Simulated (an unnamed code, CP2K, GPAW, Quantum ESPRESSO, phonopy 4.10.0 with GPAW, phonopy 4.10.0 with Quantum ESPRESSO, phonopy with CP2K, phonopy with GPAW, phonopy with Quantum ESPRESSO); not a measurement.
## Al3W (Pm-3m): modes at Γ in several programs

Is this structure of Al3W (Pm-3m) stable at the zone centre, and do the programs agree?

Method: DFT PBE, scalar-relativistic, plane waves, PAW (first level), in the unnamed code.

This is a report of a sequence of runs, with most program output left out.

The structure was built from a prototype and need not be the compound's stable phase.

### Step 1. Starting point

Symmetry: Pm-3m, No. 221, cubic system. The conventional cell has a = 3.972 Å, b = 3.972 Å, c = 3.972 Å, α = 90.00°, β = 90.00°, γ = 90.00°. Nearest to W lie 12 Al at 2.81 Å. Nearest to Al lie 4 W at 2.81 Å and 8 Al at 2.81 Å. Farther neighbours are not listed.

### Step 2. A probe with smearing

A cheap run with smearing and empty bands tells whether the crystal has a gap, which sets the smearing width and the k meshes later on.

The input, input.yaml:

```yaml
crystal:
  lattice:
    - [3.97247773, 0.0, 0.0]
    - [0.0, 3.97247773, 0.0]
    - [0.0, 0.0, 3.97247773]
  atoms:
    - { symbol: W, position: [0.0, 0.0, 0.0] }
    - { symbol: Al, position: [0.0, 0.5, 0.5] }
    - { symbol: Al, position: [0.5, 0.0, 0.5] }
    - { symbol: Al, position: [0.5, 0.5, 0.0] }
kpoints:
  mp_grid: { grid: [4, 4, 4] }
hamiltonian:
  xc: pbe
scf:
  occupations: { method: gaussian, width: 0.1 }
output:
  forces: true
  stress: true
  eigenvalues: true
```

Launch:

```
> dft run input.yaml --threads 2 --pin off --max-ram 5120MiB --backend cpu --events-out ev --progress --plain --runs-dir out
```

The job ended after 0.6 s (2 threads of Arm Neoverse V1, shared host; peak memory 0.28 GiB; 1 s of CPU time).

Worked out from the results:

| Property | Result |
| --- | --- |
| pressure | -3.257 GPa |
| volume per atom | 15.67 Å³ |
| gap on the k-mesh | 0 eV |

No gap opens on this mesh, so smearing is kept; the start stands at -3.3 GPa.

### Step 3. Relaxation

Harmonic phonons need atoms free of forces, and the cell at zero pressure is wanted, so the reference level first brings cell and atoms to rest.

input.yaml, the sections that differ from step 2:

```yaml
kpoints:
  mp_grid: { grid: [10, 10, 10] }
output:
  forces: true
  stress: true
  eigenvalues: true
  write_density: true
  write_potential: true
  elf: true
  volumetric_format: npy
relax:
  adjacent_minimum: "off"
  f_tol: 0.005
  max_steps: 80
  cell: { stress_tol: 0.05 }
# crystal, hamiltonian, scf: as in step 2
```

The job ended after 11 s (2 threads; peak memory 0.36 GiB).

The steps of the relaxation:

```
step  energy less that of the first step (eV)  largest force component (eV/Å)  pressure (GPa)  volume (Å³)
   1                                   0.0000                          0.0000           -3.13        62.69
   2                                  -0.0076                          0.0000            2.48        60.21
   3                                  -0.0150                          0.0000           -0.09        61.28
   4                                  -0.0150                          0.0000            0.00        61.24
  5*                                  -0.0145                          0.0000           -0.02        61.24
```

Relaxation steps marked * repeat the geometry before them on a plane-wave basis chosen anew for their cell, so energy and pressure can jump there.

The run keeps the 48 symmetry operations that it works with, so distortions that break them were not tested.

```
conventional cell, symmetrised  before  after  change
                         a (Å)   3.972  3.942  -0.8 %
                         b (Å)   3.972  3.942  -0.8 %
                         c (Å)   3.972  3.942  -0.8 %
              volume (Å³/atom)   15.67  15.31  -2.3 %
```

The relaxed structure:

```xyz
4
Lattice="3.9418 0.0000 0.0000 0.0000 3.9418 0.0000 0.0000 0.0000 3.9418" Properties=species:S:1:pos:R:3 pbc="T T T"
W     0.0000    0.0000    0.0000
Al    0.0000    1.9709    1.9709
Al    1.9709    0.0000    1.9709
Al    1.9709    1.9709    0.0000
```

Worked out from the results:

| Item | Value |
| --- | --- |
| pressure | -0.01761 GPa |
| volume per atom | 15.31 Å³ |

### Step 4. Tight relaxation

Linear response wants forces and stress near zero, so the relaxation is tightened. Mesh or smearing change with it, which can move the cell a little.

input.yaml, the sections that differ from step 3:

```yaml
crystal:
  lattice:
    - [3.9417553046, 0.0, 0.0]
    - [0.0, 3.9417553046, 0.0]
    - [0.0, 0.0, 3.9417553046]
  atoms:
    - { symbol: W, position: [0.0, 0.0, 0.0] }
    - { symbol: Al, position: [0.0, 0.5, 0.5] }
    - { symbol: Al, position: [0.5, 0.0, 0.5] }
    - { symbol: Al, position: [0.5, 0.5, 0.0] }
scf:
  occupations: { method: methfessel_paxton, width: 0.15 }
relax:
  adjacent_minimum: "off"
  f_tol: 0.001
  max_steps: 60
  cell: { stress_tol: 0.01 }
# kpoints, hamiltonian, output: as in step 3
```

Elapsed: 8.4 s, on 2 threads; peak memory 0.36 GiB; 16 s of CPU time.

Little changed from the start: no atom moved by 0.005 Å and no cell edge by 0.1 %.

Worked out from the results:

```
pressure : -1.53e-4 GPa
```

The pressure is down to 1.5e-4 GPa, small enough for phonons.

### Step 5. Reference phonons by linear response

Linear response needs no supercell and no finite shift, so it serves as the reference.

The input, input.yaml:

```yaml
crystal:
  lattice:
    - [3.9414865918, 0.0, 0.0]
    - [0.0, 3.9414865918, 0.0]
    - [0.0, 0.0, 3.9414865918]
  atoms:
    - { symbol: W, position: [0.0, 0.0, 0.0] }
    - { symbol: Al, position: [0.0, 0.5, 0.5] }
    - { symbol: Al, position: [0.5, 0.0, 0.5] }
    - { symbol: Al, position: [0.5, 0.5, 0.0] }
kpoints:
  mp_grid: { grid: [10, 10, 10] }
hamiltonian:
  xc: pbe
scf:
  occupations: { method: fermi_dirac, width: 0.1 }
output:
  eigenvalues: true
phonons:
  method: dfpt
```

Elapsed: 45 s, on 2 threads; peak memory 0.9 GiB.

Worked out from the results:

```yaml
sum_rule_residual_before_enforcement: 5.13e-4 eV/Å²
highest_optical_zone_centre_mode_no_lo_to_term: 340.1 cm⁻¹
lowest_optical_zone_centre_mode: 181.3 cm⁻¹
```

No LO-TO term; unit eigenvectors of the mass-weighted matrix. The modes at Γ (shares of kinetic energy by element, %):

```
mode  frequency (cm⁻¹)  symmetry  W %  Al %
   1               0.0       T1u   69    31
   2               0.0       T1u   69    31
   3               0.0       T1u   69    31
   4             181.3       T1u   29    71
   5             181.3       T1u   29    71
   6             181.3       T1u   29    71
   7             267.2       T2u    0   100
   8             267.2       T2u    0   100
   9             267.2       T2u    0   100
  10             340.1       T1u    2    98
  11             340.1       T1u    2    98
  12             340.1       T1u    2    98
```

Displacements in mode 6 (181.3 cm⁻¹), the largest set to 1:
```
W1  -0.01 -0.32 -0.15
Al2  0.05  0.58  0.27
Al3  0.03  1.00  0.27
Al4  0.03  0.58  0.48
```

Displacements in mode 7 (267.2 cm⁻¹), the largest set to 1:
```
W1   0.00  0.00  0.00
Al2  0.00  0.09  1.00
Al3 -0.28  0.00 -1.00
Al4  0.28 -0.09  0.00
```

The lowest optical mode at Γ lies at 181 cm⁻¹.

### Step 6. Relaxing the cell, Quantum ESPRESSO PBE

A level has its own equilibrium cell, which is sought here; levels that aren't relaxed below take the first one's cell. Plane waves with JTH PAW potentials: the basis doesn't move with the atoms and converges with the cutoff.

This step: DFT PBE, scalar-relativistic, plane waves, JTH PAW pseudopotentials (Quantum ESPRESSO 7.5).

The input, relax.py:

```python
import os
import numpy as np
from ase.io import read, write
from ase.calculators.espresso import Espresso, EspressoProfile
from ase.constraints import FixSymmetry
from ase.optimize import BFGS
from ase.filters import FrechetCellFilter

def calculator(label):
    return Espresso(profile=EspressoProfile(command='mpirun -n 2 pw.x -nk 2', pseudo_dir=os.path.abspath('pseudo')), directory=label,
                    pseudopotentials={'W': 'W.upf', 'Al': 'Al.upf'}, kpts=(10, 10, 10),
                    input_data=dict(ecutwfc=40.0, ecutrho=200.0, occupations='smearing', smearing='fd', degauss=0.00735, conv_thr=1e-10,
                                    mixing_beta=0.7, electron_maxstep=200, tprnfor=True, tstress=True))

atoms = read('POSCAR')
atoms.set_constraint(FixSymmetry(atoms, symprec=1e-3))
atoms.calc = calculator('relax')
opt = BFGS(FrechetCellFilter(atoms), trajectory='relax.traj')
if not opt.run(fmax=0.002, steps=80):
    raise RuntimeError('relaxation not converged')
print('cell', atoms.cell.cellpar().round(4), 'volume per atom', round(atoms.get_volume() / len(atoms), 4))
```

The input, POSCAR:

```
W  Al
 1.0000000000000000
     3.9414865918087094    0.0000000000000000    0.0000000000000000
     0.0000000000000000    3.9414865918087094    0.0000000000000000
     0.0000000000000000    0.0000000000000000    3.9414865918087094
 W   Al 
   1   3
Direct
 -0.0000000000000000  0.0000000000000000 -0.0000000000000000
  0.0000000000000000  0.5000000000000000  0.5000000000000000
  0.5000000000000000 -0.0000000000000000  0.5000000000000000
  0.5000000000000000  0.5000000000000000  0.0000000000000000
```

Launch:

```
> python relax.py
```

Little changed from the start: no atom moved by 0.005 Å and no cell edge by 0.1 %.

Numbers from this step:

```yaml
volume_per_atom: 15.30 Å³
```

Its volume is that of the first level within 0.05 %.

### Step 7. Forces on displaced atoms, Quantum ESPRESSO PBE (own cell)

At the zone centre all cells move alike, so single atoms of the unit cell are moved, by 0.03 Å along the few directions that symmetry leaves unlike.

The input, forces.py:

```python
import os
import numpy as np
from ase.io import read, write
from ase.calculators.espresso import Espresso, EspressoProfile
from glob import glob

def calculator(label):
    return Espresso(profile=EspressoProfile(command='mpirun -n 2 pw.x -nk 2', pseudo_dir=os.path.abspath('pseudo')), directory=label,
                    pseudopotentials={'W': 'W.upf', 'Al': 'Al.upf'}, kpts=(10, 10, 10),
                    input_data=dict(ecutwfc=40.0, ecutrho=200.0, occupations='smearing', smearing='fd', degauss=0.00735, conv_thr=1e-10,
                                    mixing_beta=0.7, electron_maxstep=200, tprnfor=True, tstress=False))

forces = []
for name in sorted(glob('POSCAR-*')):
    atoms = read(name, format='vasp')
    atoms.calc = calculator(name.replace('POSCAR', 'disp'))
    forces.append(atoms.get_forces())
    print(name, 'energy', round(atoms.get_potential_energy(), 6), 'eV  largest force', round(float(abs(forces[-1]).max()), 5), 'eV/A', flush=True)
np.save('forces.npy', np.array(forces))
```

The input, POSCAR:

```
W  Al
 1.0000000000000000
     3.9409479999999992    0.0000000000000000    0.0000000000000000
     0.0000000000000000    3.9409479999999992    0.0000000000000000
     0.0000000000000000    0.0000000000000000    3.9409479999999992
 W   Al 
   1   3
Direct
  0.0000000000000000  0.0000000000000000  0.0000000000000000
  0.0000000000000000  0.5000000000000000  0.5000000000000000
  0.5000000000000000  0.0000000000000000  0.5000000000000000
  0.5000000000000000  0.5000000000000000  0.0000000000000000
```

The input, displace.py:

```python
import phonopy
from phonopy.interface.calculator import read_crystal_structure, write_supercells_with_displacements

cell, info = read_crystal_structure('POSCAR', interface_mode='vasp')
ph = phonopy.Phonopy(cell, supercell_matrix=[1, 1, 1], primitive_matrix='P')
ph.generate_displacements(distance=0.03)
write_supercells_with_displacements('vasp', ph.supercell, ph.supercells_with_displacements)
ph.save('phonopy_disp.yaml')
print(len(ph.supercells_with_displacements), 'displaced supercells of', len(ph.supercell), 'atoms')
```

Launch:

```
> python displace.py
> python forces.py
```

The largest force components lie between 0.15 and 0.23 eV/Å.

### Step 8. From forces to phonons, Quantum ESPRESSO PBE (own cell)

Forces over shifts give the constants, symmetry fills in the rest, and the drift of the forces is removed so that the acoustic modes vanish at Γ.

The input, phonons.py:

```python
import numpy as np
import phonopy

ph = phonopy.load('phonopy_disp.yaml', produce_fc=False, is_nac=False)
f = np.load('forces.npy')
ph.forces = f - f.mean(axis=1, keepdims=True)
ph.produce_force_constants()
ph.symmetrize_force_constants()
ph.run_qpoints([[0, 0, 0]])
print('THz', np.round(ph.qpoints.frequencies[0], 3))
ph.set_irreps([0, 0, 0], degeneracy_tolerance=0.05)
ph.show_irreps()
```

Launch:

```
> python phonons.py
```

Numbers from this step:

```
highest optical zone-centre mode (no LO-TO term) : 341.5 cm⁻¹
lowest optical zone-centre mode                  : 182.4 cm⁻¹
```

No LO-TO term; unit eigenvectors of the mass-weighted matrix. The modes at Γ (shares of kinetic energy by element, %):

```
mode  frequency (cm⁻¹)  symmetry  W %  Al %
   1               0.0       T1u   69    31
   2               0.0       T1u   69    31
   3               0.0       T1u   69    31
   4             182.4       T1u   29    71
   5             182.4       T1u   29    71
   6             182.4       T1u   29    71
   7             268.8       T2u    0   100
   8             268.8       T2u    0   100
   9             268.8       T2u    0   100
  10             341.5       T1u    2    98
  11             341.5       T1u    2    98
  12             341.5       T1u    2    98
```

The highest optical mode goes from 340.1 cm⁻¹ in the first level to 341.5 cm⁻¹ in its own cell, of the same volume.

### Step 9. Side by side: unnamed-code PBE and Quantum ESPRESSO PBE JTH PAW 40 (own cell)

Modes are matched by rank at each shared wavevector, so modes of unlike symmetry can be paired where their order differs.

Numbers from this step:

- root-mean-square difference: 1.37 cm⁻¹
- largest difference: 1.54 cm⁻¹

Mode numbers are those of the first run; the acoustic modes at Γ are left out. Frequencies side by side, by row:

```
q (reciprocal lattice)  mode  unnamed PBE (cm⁻¹)  Quantum ESPRESSO PBE JTH PAW 40 (own cell) (cm⁻¹)
                 0 0 0     4              181.3                                              182.4
                 0 0 0     5              181.3                                              182.4
                 0 0 0     6              181.3                                              182.4
                 0 0 0     7              267.2                                              268.8
                 0 0 0     8              267.2                                              268.8
                 0 0 0     9              267.2                                              268.8
                 0 0 0    10              340.1                                              341.5
                 0 0 0    11              340.1                                              341.5
                 0 0 0    12              340.1                                              341.5
```

The largest difference on the solved modes is 1.54 cm⁻¹, 0.45 % of the first level's highest frequency.

### Step 10. Displaced cells, GPAW PBE

Plane waves don't move with the atoms and converge with the cutoff; the PAW setups add fixed atomic parts.

This step: DFT PBE, scalar-relativistic, plane waves, GPAW PAW setups (GPAW 26.7.0).

The input, forces.py:

```python
import os
import numpy as np
from ase.io import read, write
from gpaw import GPAW, PW, FermiDirac
from glob import glob
from ase.parallel import parprint, world

def calculator(label):
    return GPAW(mode=PW(600), xc='PBE', kpts={'size': (10, 10, 10), 'gamma': True}, occupations=FermiDirac(0.1),
                convergence={'forces': 1e-4, 'density': 1e-7}, maxiter=200, txt=label + '.txt')

forces = []
for name in sorted(glob('POSCAR-*')):
    atoms = read(name, format='vasp')
    atoms.calc = calculator(name.replace('POSCAR', 'disp'))
    forces.append(atoms.get_forces())
    parprint(name, 'energy', round(atoms.get_potential_energy(), 6), 'eV  largest force', round(float(abs(forces[-1]).max()), 5), 'eV/A', flush=True)
if world.rank == 0:
    np.save('forces.npy', np.array(forces))
```

The input, POSCAR:

```
W  Al
 1.0000000000000000
     3.9414865918087094    0.0000000000000000    0.0000000000000000
     0.0000000000000000    3.9414865918087094    0.0000000000000000
     0.0000000000000000    0.0000000000000000    3.9414865918087094
 W   Al 
   1   3
Direct
 -0.0000000000000000  0.0000000000000000 -0.0000000000000000
  0.0000000000000000  0.5000000000000000  0.5000000000000000
  0.5000000000000000 -0.0000000000000000  0.5000000000000000
  0.5000000000000000  0.5000000000000000  0.0000000000000000
```

displace.py is that of step 7.

Launch:

```
> python displace.py
> mpirun -n 2 gpaw python forces.py
```

The largest force components lie between 0.15 and 0.23 eV/Å.

### Step 11. Force constants by phonopy, GPAW PBE

phonons.py is that of step 8.

Launch:

```
> python phonons.py
```

Worked out from the results:

```
highest optical zone-centre mode (no LO-TO term) : 342.1 cm⁻¹
```

No LO-TO term; unit eigenvectors of the mass-weighted matrix. Modes at Γ, with each element's share of the kinetic energy:

```
mode  frequency (cm⁻¹)  symmetry  W %  Al %
   1               0.0       T1u   69    31
   2               0.0       T1u   69    31
   3               0.0       T1u   69    31
   4             182.4       T1u   29    71
   5             182.4       T1u   29    71
   6             182.4       T1u   29    71
   7             268.3       T2u    0   100
   8             268.3       T2u    0   100
   9             268.3       T2u    0   100
  10             342.1       T1u    2    98
  11             342.1       T1u    2    98
  12             342.1       T1u    2    98
```

The highest optical mode goes from 340.1 cm⁻¹ in the first level to 342.1 cm⁻¹ in the same cell.

### Step 12. Side by side: unnamed-code PBE and GPAW PBE 600

Modes are paired by rank here, not by symmetry.

Numbers from this step:

```
root-mean-square difference : 1.45 cm⁻¹
largest difference          : 2.02 cm⁻¹
```

Mode numbers are those of the first run; the acoustic modes at Γ are left out. Frequencies side by side, by row:

```
q (reciprocal lattice)  mode  unnamed PBE (cm⁻¹)  GPAW PBE 600 (cm⁻¹)
                 0 0 0     4              181.3                182.4
                 0 0 0     5              181.3                182.4
                 0 0 0     6              181.3                182.4
                 0 0 0     7              267.2                268.3
                 0 0 0     8              267.2                268.3
                 0 0 0     9              267.2                268.3
                 0 0 0    10              340.1                342.1
                 0 0 0    11              340.1                342.1
                 0 0 0    12              340.1                342.1
```

The largest difference on the solved modes is 2.0 cm⁻¹, 0.59 % of the first level's highest frequency.

(Part 1 of 2 ends here.)

[Host names and launcher messages were left out of these logs when they were recorded.]

[Logs are printed without paths, hosts, clocks, repeated set-up lines and the standing remarks that a program may print on its own settings, such as how far it seeks lower states.]

[Hosts, paths, dates, database ids (printed as entryN), source tags and the programs' standing remarks are cut or masked in the printed files.]
